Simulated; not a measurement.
# 1T-CaI2 monolayer in a perpendicular field, part 2 of 2

Wanted: the out-of-plane response of the 1T-CaI2 monolayer. A positive field points along +c.

Plane-wave DFT, PBE-D3(BJ), built-in PAW.

So far. Step 2 (Relaxation): The lattice constant a goes from 4.550 to 4.441 Å.

**3. Single point, field 0, start network**

A sawtooth potential applies the field, turning back in the middle of the vacuum. With the dipole correction the typed value is the field outside the slab. The induced dipole is small, so the SCF threshold is tight.

The cell differs from the one that the last finished run ended in (c 37.424 → 21.579 Å).

input.yaml

```yaml
crystal:
  lattice:
    - [4.4406698225, 0.0, 0.0]
    - [-2.2203349113, 3.8457328761, 0.0]
    - [0.0, 0.0, 21.5785117737]
  atoms:
    - { symbol: I, position: [0.6666666667, 0.3333333333, 0.41708159] }
    - { symbol: Ca, position: [0.0, 0.0, 0.5] }
    - { symbol: I, position: [0.3333333333, 0.6666666667, 0.58291841] }
kpoints:
  mp_grid: { grid: [12, 12, 1] }
  band_path:
    path: [[0, 0, 0], [0.5, 0, 0], [0.33333333, 0.33333333, 0], [0, 0, 0]]
    npoints: 16
hamiltonian:
  xc: pbe
  dispersion: d3bj
scf:
  occupations: { method: fermi_dirac, width: 0.02585 }
  convergence: { dr2_threshold: 1.0e-10 }
efield:
  axis: 3
  dipole_correction: true
  ramp_position: 0.97
  ramp_width: 0.06
  amplitude: 0
output:
  dos: { projected: true, e_range: [-6, 5] }
  write_potential: true
  write_density: true
  volumetric_format: npy
  elf: true
```

Run with:

```console
$ dft run input.yaml --threads 2 --pin off --max-ram 3072MiB --backend cpu --events-out ev --progress --plain --runs-dir out
```

Numbers of over 12 decimals in the logs are rounded to 6 here.

What it wrote:

```text
[...]
Crystal: 3 atoms, lattice volume = 368.510 Å³
Basis set: ecut = 420 eV, 7243 PW (Γ)
Bands: 27, of which v1, the nominal top of the filled ones, is band 22 counted from 1 (21 counted from 0)
Symmetry: 6 space group operations
k-points: 19 of 144 (time reversal used)
[...]
SCF iter   1: F=—  HF=-16848.241701 eV  |F-HF|=—  |Δ(HF+E_count)|=         —  Δρ=4.54e-4  dr2=2.49e-3  ethr=1.77e-3  p=0.000 e·Å  D=7.00e-14 V/Å  ΔV_dip=-0.00 eV  dr2_dipole=2.27e-10  V_vac-E_F(+/−)=4.74/4.74 eV  ⟨swp⟩=15.7  Hψ=4045  notcnv=0
efield: sawtooth ramp at fractional position 0.9700 (set: `efield.ramp_position`, or a place that a band, a saddle search or an elastic batch's reference lends), width 0.0600; the density the first Hamiltonian is built on has a dipole p = 0.000 e·Å; the dipole correction subtracts the counter field D = 7.00e-14 V/Å, which shifts the + side's vacuum level by -0.00 eV against the − side's; the planar-averaged density in the ramp window peaks in size at 8.3e-6 e/Å³
[...]
SCF iter   2: F=—  HF=-16848.246516 eV  |F-HF|=—  |Δ(HF+E_count)|=   4.81e-3  Δρ=6.03e-4  dr2=6.36e-3  ethr=5.65e-6  p=0.000 e·Å  D=3.77e-6 V/Å  ΔV_dip=-0.00 eV  dr2_dipole=4.80e-10  V_vac-E_F(+/−)=4.78/4.79 eV  ⟨swp⟩=3.1  Hψ=1260  notcnv=0  defer=19
[...]
SCF iter  10: F=-16848.245421 eV  HF=-16848.245421 eV  |F-HF|=5.46e-11  |Δ(HF+E_count)|=   9.07e-9  Δρ=7.66e-8  dr2=2.23e-11  ethr=1.00e-12  p=0.000 e·Å  D=1.04e-7 V/Å  ΔV_dip=-0.00 eV  dr2_dipole=4.27e-14  V_vac-E_F(+/−)=4.75/4.75 eV  ⟨swp⟩=10.7  Hψ=2348  notcnv=0
SCF 1 converged in 10 iterations: F = -16848.245421 eV  dr2 = 2.23e-11
[...]
NSCF: frozen V_eff on 49 k-points
efield: sawtooth ramp at fractional position 0.9700 (kept from the solve that this one continues, or follows in the run), width 0.0600; the density the first Hamiltonian is built on has a dipole p = 0.000 e·Å; the dipole correction subtracts the counter field D = 1.04e-7 V/Å, which shifts the + side's vacuum level by -0.00 eV against the − side's; the planar-averaged density in the ramp window peaks in size at 8.5e-6 e/Å³
[...]
SCF converged after 10 iterations
Free energy (F): -16848.245421 eV
[...]
Internal energy: -16848.245421 eV  (E = F + TS)
E sigma→0 (E₀):  -16848.245421 eV
Fermi energy:    -1.268923 eV
Dipole field:    D = -0.000000 V/Å  (p = -0.000000 e·Å, saw-weighted, corrected)
Work function:   Φ+ = 4.7492 eV   Φ− = 4.7492 eV
Levels:          The Fermi level and band energies are counted from a zero that moves with the ramp; work functions are not
[...]
--- Band table (eV; the first three rows and the last of 19) ---
  k-point 0: bands = [... 18 lower, -3.7937, -3.6139, -3.1571, -3.1571, 1.3965, 1.4766, 1.4766, 1.7597, ... 1 higher]
  k-point 1: bands = [... 18 lower, -3.8024, -3.5128, -3.3475, -3.2052, 1.3782, 1.5529, 1.5720, 1.8611, ... 1 higher]
  k-point 2: bands = [... 18 lower, -3.8255, -3.7785, -3.4657, -3.3302, 1.1941, 1.7516, 1.7603, 2.1210, ... 1 higher]
  k-point 18: bands = [... 18 lower, -4.8241, -4.2907, -3.9422, -3.9422, 1.7964, 1.9273, 1.9273, 2.8535, ... 1 higher]
```

The job ended after 51 s (2 threads of Intel Xeon at 2.50GHz (Skylake/Cascade Lake), shared host; peak memory 0.65 GiB).

Numbers from this step:

```yaml
dipole_along_the_normal: -2.05e-7 e·Å
gap_along_the_path: 3.786 eV
smallest_direct_gap_along_the_path: 4.430 eV
ionisation_energy_upper_face: 6.637 eV
electron_affinity_upper_face: 2.852 eV
gap_the_smaller_of_path_and_mesh: 3.786 eV
```

Running mean over a fixed 2.7 Å (it still follows the layers) of the planar mean; the ramp of the sawtooth is left out. Table of electron's electrostatic potential energy less the Fermi level by z:

| z (Å) | electron's electrostatic potential energy less the Fermi level (eV) |
| --- | --- |
| 3 | 4.75 |
| 4 | 4.75 |
| 5 | 4.75 |
| 6 | 4.70 |
| 7 | 3.92 |
| 8 | 1.77 |
| 9 | -0.838 |
| 10 | -3.28 |
| 11 | -3.57 |
| 12 | -2.62 |
| 13 | 0.284 |
| 14 | 2.72 |
| 15 | 4.49 |
| 16 | 4.74 |
| 17 | 4.75 |
| 18 | 4.75 |

The density of states has structure finer than the step of the table below, so its rows give means over 0.25 eV, whole bins alone (the curve runs from -6 to 3.21 eV). Peaks (eV: height): -3.880: 9.12, -3.740: 9.67, -2.990: 10.1, -2.830: 13.8, -2.610: 16.3, -2.550: 16.2, 3.180: 9.27.

The density of states by energy, zero at the Fermi level of the run, which the smearing sets inside the gap; means over each step:

energy (eV), density of states (states/eV a cell) and a bar:
```
    -4.50        0.0 
    -4.25        0.4 #
    -4.00        3.6 ###########
    -3.75        6.3 ###################
    -3.50        3.7 ###########
    -3.25        1.9 ######
    -3.00        5.6 #################
    -2.75       10.0 ##############################
    -2.50       10.0 ##############################
    -2.25        5.4 ################
    -2.00        1.4 ####
    -1.75        0.0 
    -1.50        0.0 
    -1.25        0.0 
    -1.00        0.0 
    -0.75        0.0 
    -0.50        0.0 
    -0.25        0.0 
     0.00        0.0 
     0.25        0.0 
     0.50        0.0 
     0.75        0.0 
     1.00        0.0 
     1.25        0.0 
     1.50        0.0 
     1.75        0.0 
     2.00        1.5 #####
     2.25        2.2 ######
     2.50        2.9 #########
     2.75        2.6 ########
     3.00        3.5 ##########
```

Projected DOS per atom over height of the atomic layer and energy from the Fermi level. Layers: I Ca I from below.

Values in states/eV, 22 rows by 3 columns, each cell a mean:
```
0.04 0.10 0.04
0.02 0.03 0.02
0.01 0.02 0.01
0.00 0.00 0.00
0.00 0.00 0.00
0.00 0.00 0.00
0.00 0.00 0.00
0.00 0.00 0.00
0.00 0.00 0.00
0.00 0.00 0.00
0.00 0.00 0.00
0.00 0.00 0.00
1.08 0.01 1.08
4.20 0.03 4.19
3.90 0.05 3.90
0.99 0.02 0.99
2.70 0.45 2.70
0.73 0.27 0.73
0.00 0.00 0.00
0.00 0.00 0.00
0.00 0.00 0.00
0.00 0.00 0.00
```
Columns: height of the atomic layer (Å) from 9 to 12.6; rows upwards: energy from the Fermi level (eV) from -5.96 to 3.13.

The electronic bands at the labelled points (eV, zero at the Fermi level of the run, which the smearing sets inside the gap):

| point | band 19 | band 20 | band 21 | band 22 | band 23 | band 24 | band 25 | band 26 |
| --- | --- | --- | --- | --- | --- | --- | --- | --- |
| Γ | -2.52 | -2.35 | -1.89 | -1.89 | 2.67 | 2.75 | 2.75 | 3.03 |
| halfway | -2.91 | -2.59 | -2.25 | -2.22 | 2.25 | 3.20 | 3.27 | 3.54 |
| M | -2.73 | -2.70 | -2.59 | -2.56 | 1.90 | 3.64 | 3.76 | 4.01 |
| halfway | -3.02 | -2.79 | -2.72 | -2.63 | 2.35 | 3.51 | 3.52 | 4.00 |
| K | -3.56 | -3.02 | -2.67 | -2.67 | 3.07 | 3.20 | 3.20 | 4.12 |
| halfway | -2.99 | -2.72 | -2.40 | -2.28 | 2.60 | 2.73 | 3.58 | 3.66 |
| Γ | -2.52 | -2.35 | -1.89 | -1.89 | 2.67 | 2.75 | 2.75 | 3.03 |

ELF in the ca plane at fractional y = 0.000, with atoms of Ca within 0.2 Å of it. It is the smooth field of the valence electrons, not physical close to the nuclei.

Ten even steps from '0' (0.00) to '9' (0.85), each cell a mean:
```
00000000000000000000005999960000000000000000
00000000000000000011102799720111000000000000
00000000000000001245531133113554310000000000
00000000000000024678874100147887642000000000
00000000000000135788887311378888763100000000
00000000000000246888887411478888864200000000
00000000000000246888887411478888864200000000
00000000000000125688886200268888753100000000
00000000000000012456652011025666421000000000
00000000000000000123311477411232100000000000
00000000000000000000004999940000000000000000
00000000000000000000006999960000000000000000
```
Columns run along c (16.0 Å, from fractional 0.09 to 0.83 of the cell), rows up along a (4.4 Å). Atoms in or near the plane, at fractional coordinates: Ca at (0.50, 0.00).

Electrostatic potential energy in the ca plane at fractional y = 0.000, with atoms of Ca within 0.2 Å of it. With pseudopotentials it is smooth inside the atoms' cores, unlike the true potential.

Ten even steps from '0' (-23 eV) to '9' (3 eV), each cell a mean:
```
99999999999999999999873000027899999999999999
99999999999999999999875100157899999999999999
99999999999999999999887644578899999999999999
99999999999999999998888777788889999999999999
99999999999999999988888888888888999999999999
99999999999999999987788999988778999999999999
99999999999999999988788899988778999999999999
99999999999999999998888888888889999999999999
99999999999999999999888766778899999999999999
99999999999999999999886311368899999999999999
99999999999999999999874000047899999999999999
99999999999999999999872000026899999999999999
```
Columns run along c (16.0 Å, from fractional 0.09 to 0.83 of the cell; values clipped at the 3rd and 97th percentile), rows up along a (4.4 Å). Atoms in or near the plane, at fractional coordinates: Ca at (0.50, 0.00).

Valence density in the ca plane at fractional y = 0.000, with atoms of Ca within 0.2 Å of it. It is the smooth field of the valence electrons, not physical close to the nuclei.

Ten steps, logarithmic in the rise over the least value, from '0' (0.0 e/Å³) to '9' (6.2 e/Å³), each cell a mean:
```
00000000000000000000014899841000000000000000
00000000000000000001113577631110000000000000
00000000000000000011112344321111000000000000
00000000000000000122222111122222100000000000
00000000000000001123332111123332110000000000
00000000000000001233332111123333210000000000
00000000000000001223332111123332210000000000
00000000000000000122322111122322100000000000
00000000000000000112222222222221100000000000
00000000000000000011112456421111000000000000
00000000000000000000114788741100000000000000
00000000000000000000015899851000000000000000
```
Columns run along c (16.0 Å, from fractional 0.09 to 0.83 of the cell), rows up along a (4.4 Å). Atoms in or near the plane, at fractional coordinates: Ca at (0.50, 0.00).

The gap is 3.79 eV, with the valence edge 6.64 eV and the conduction edge 2.85 eV under the upper vacuum level. Spin-orbit coupling, left out in this run, matters for the bands of elements this heavy.

**4. Atoms held, field 0.1 V/Å**

Edit input.yaml of step 3 so:

```diff
@@ -23,7 +23,6 @@
   dipole_correction: true
-  ramp_position: 0.97
-  ramp_width: 0.06
-  amplitude: 0
+  ramp_position: 0.9578
+  ramp_width: 0.0843
+  amplitude: 0.1
 output:
-  dos: { projected: true, e_range: [-6, 5] }
   write_potential: true
@@ -31,2 +30 @@
   volumetric_format: npy
-  elf: true
```

What it wrote:

```text
[...]
Crystal: 3 atoms, lattice volume = 368.510 Å³
Basis set: ecut = 420 eV, 7243 PW (Γ)
Bands: 27, of which v1, the nominal top of the filled ones, is band 22 counted from 1 (21 counted from 0)
Symmetry: 6 space group operations
k-points: 19 of 144 (time reversal used)
[...]
k-point 0: bands = [... 18 lower, -3.7957, -3.6135, -3.1559, -3.1559, 1.3947, 1.4762, 1.4762, 1.7487, ... 1 higher]
  k-point 1: bands = [... 18 lower, -3.8046, -3.5133, -3.3456, -3.2038, 1.3776, 1.5525, 1.5713, 1.8464, ... 1 higher]
  k-point 2: bands = [... 18 lower, -3.8281, -3.7768, -3.4653, -3.3285, 1.1936, 1.7513, 1.7582, 2.1093, ... 1 higher]
  k-point 18: bands = [... 18 lower, -4.8022, -4.2894, -3.9685, -3.9153, 1.7959, 1.9261, 1.9276, 2.8409, ... 1 higher]
[key lines of the parts left out:]
SCF converged after 10 iterations
Free energy (F): -16848.247863 eV
Fermi energy:    -1.268520 eV
Dipole field:    D = 0.023978 V/Å  (p = 0.048833 e·Å, saw-weighted, corrected)
```

Wall time 48 s (2 threads); peak memory 0.61 GiB; 72 s of CPU time.

The dipole is 0.0488 e·Å, and the gap 3.784 eV.

**5. Atoms held, field -0.1 V/Å**

Edit input.yaml of step 4 so:

```diff
@@ -25,3 +25,3 @@
   ramp_width: 0.0843
-  amplitude: 0.1
+  amplitude: -0.1
 output:
```

What it wrote:

```text
[...]
Crystal: 3 atoms, lattice volume = 368.510 Å³
Basis set: ecut = 420 eV, 7243 PW (Γ)
Bands: 27, of which v1, the nominal top of the filled ones, is band 22 counted from 1 (21 counted from 0)
Symmetry: 6 space group operations
k-points: 19 of 144 (time reversal used)
[...]
k-point 0: bands = [... 18 lower, -3.7959, -3.6137, -3.1560, -3.1560, 1.3945, 1.4760, 1.4760, 1.7485, ... 1 higher]
  k-point 1: bands = [... 18 lower, -3.8047, -3.5135, -3.3458, -3.2040, 1.3775, 1.5524, 1.5712, 1.8462, ... 1 higher]
  k-point 2: bands = [... 18 lower, -3.8282, -3.7770, -3.4655, -3.3286, 1.1934, 1.7511, 1.7580, 2.1091, ... 1 higher]
  k-point 18: bands = [... 18 lower, -4.8024, -4.2895, -3.9686, -3.9155, 1.7958, 1.9260, 1.9274, 2.8407, ... 1 higher]
[key lines of the parts left out:]
SCF converged after 10 iterations
Free energy (F): -16848.247863 eV
Fermi energy:    -1.268684 eV
Dipole field:    D = -0.023979 V/Å  (p = -0.048833 e·Å, saw-weighted, corrected)
```

The job ended after 46 s (2 threads; peak memory 0.6 GiB; 72 s of CPU time).

The dipole is -0.0488 e·Å, and the gap 3.784 eV.

**6. Response, atoms held**

This step: plane-wave DFT, PBE-D3(BJ), built-in PAW; response to a field along the normal, atoms held.

The dipoles give the slope, and the difference of two potentials shows where the field is screened.

This step gave:

```yaml
equivalent_conductor_thickness_p_eps_0ae: 5.174 Å
distance_between_the_outer_atoms: 3.579 Å
```

The dipole of the cell by applied field:

| applied field (V/Å) | dipole of the cell (e·Å) |
| --- | --- |
| -0.1000 | -0.0488 |
| 0.0000 | -2.0e-7 |
| 0.1000 | 0.0488 |

Local field over the applied field, running mean. From the potentials at -0.1 and 0.1 V/Å; running mean over 2.5 Å. Table of local field over applied field by z:

| z (Å) | local field over applied field |
| --- | --- |
| 4.5 | 0.999 |
| 5.0 | 0.996 |
| 5.5 | 0.987 |
| 6.0 | 0.963 |
| 6.5 | 0.905 |
| 7.0 | 0.791 |
| 7.5 | 0.637 |
| 8.0 | 0.467 |
| 8.5 | 0.313 |
| 9.0 | 0.211 |
| 9.5 | 0.185 |
| 10.0 | 0.205 |
| 10.5 | 0.226 |
| 11.0 | 0.228 |
| 11.5 | 0.209 |
| 12.0 | 0.187 |
| 12.5 | 0.202 |
| 13.0 | 0.293 |
| 13.5 | 0.441 |
| 14.0 | 0.611 |
| 14.5 | 0.769 |
| 15.0 | 0.890 |
| 15.5 | 0.957 |
| 16.0 | 0.985 |
| 16.5 | 0.995 |
| 17.0 | 0.999 |
| 17.5 | 1.000 |

Electrons, planar mean, per unit field. Induced electron density against z:

| z (Å) | induced electron density (e/Å³ per V/Å) |
| --- | --- |
| 4.5 | 4.8e-6 |
| 5.0 | 1.6e-5 |
| 5.5 | 5.4e-5 |
| 6.0 | 1.7e-4 |
| 6.5 | 4.9e-4 |
| 7.0 | 0.00126 |
| 7.5 | 0.00264 |
| 8.0 | 0.00326 |
| 8.5 | 0.00151 |
| 9.0 | 6.0e-4 |
| 9.5 | -3.5e-4 |
| 10.0 | -0.00153 |
| 10.5 | -7.8e-4 |
| 11.0 | 5.6e-4 |
| 11.5 | 0.00159 |
| 12.0 | 4.9e-4 |
| 12.5 | -3.1e-4 |
| 13.0 | -0.00141 |
| 13.5 | -0.00311 |
| 14.0 | -0.00286 |
| 14.5 | -0.00144 |
| 15.0 | -5.7e-4 |
| 15.5 | -2.0e-4 |
| 16.0 | -6.5e-5 |
| 16.5 | -2.0e-5 |
| 17.0 | -5.8e-6 |
| 17.5 | -1.7e-6 |

The smaller of the gaps on the path and on the k-mesh, counted as 0 under 0.03 eV; in a wide-gap layer a fall can come from a state in the tilted vacuum. The gap stays at 3.78 eV for applied field from -0.1 to 0.1 V/Å.

By hand: between -0.1 and 0.1 V/Å the dipole changes by 0.09767 e·Å, a slope of 0.4883 e·Å²/V. A perfect conductor of thickness t has p = ε₀AEt, so t = 180.95 × 0.4883 / 17.078 = 5.17 Å (e/ε₀ = 180.95 V·Å, A in Å²).

The induced dipole is that of a conductor 5.17 Å thick.

**7. Outcome**

```yaml
gap_without_field: 3.79 eV
ionisation_energy_upper_face: 6.64 eV
electron_affinity_upper_face: 2.85 eV
equivalent_conductor_thickness_atoms_held: 5.17 Å
```

In words: The induced dipole equals that of a perfect conductor 5.17 Å thick, while the outer atoms lie 3.58 Å apart; an out-of-plane ε follows only once a thickness t is chosen, by 1 − 1/ε = 5.17 Å / t. The gap stays within 0.01 eV of 3.79 eV over the fields run, up to 0.1 V/Å in size. Semilocal functionals give gaps that are too small, and excitons are not included. Spin-orbit coupling is left out, which matters for the bands of elements this heavy.

[Logs are printed without paths, hosts, clocks, repeated set-up lines and the standing remarks that a program may print on its own settings, such as how far it seeks lower states.]

[Hosts, paths, dates, database ids (printed as entryN), source tags and the programs' standing remarks are cut or masked in the printed files.]

[Maps of the electrostatic potential energy from the program leave out the sawtooth potential of an applied field or a dipole correction, so their vacuum need not be flat; planar profiles and work functions include it.]

[The density of states shown here was stored with 400 of the rows of the run's finer table, so its peaks can read low, often by over a quarter, or be missed, and its means over a window can be off by a tenth or more.]
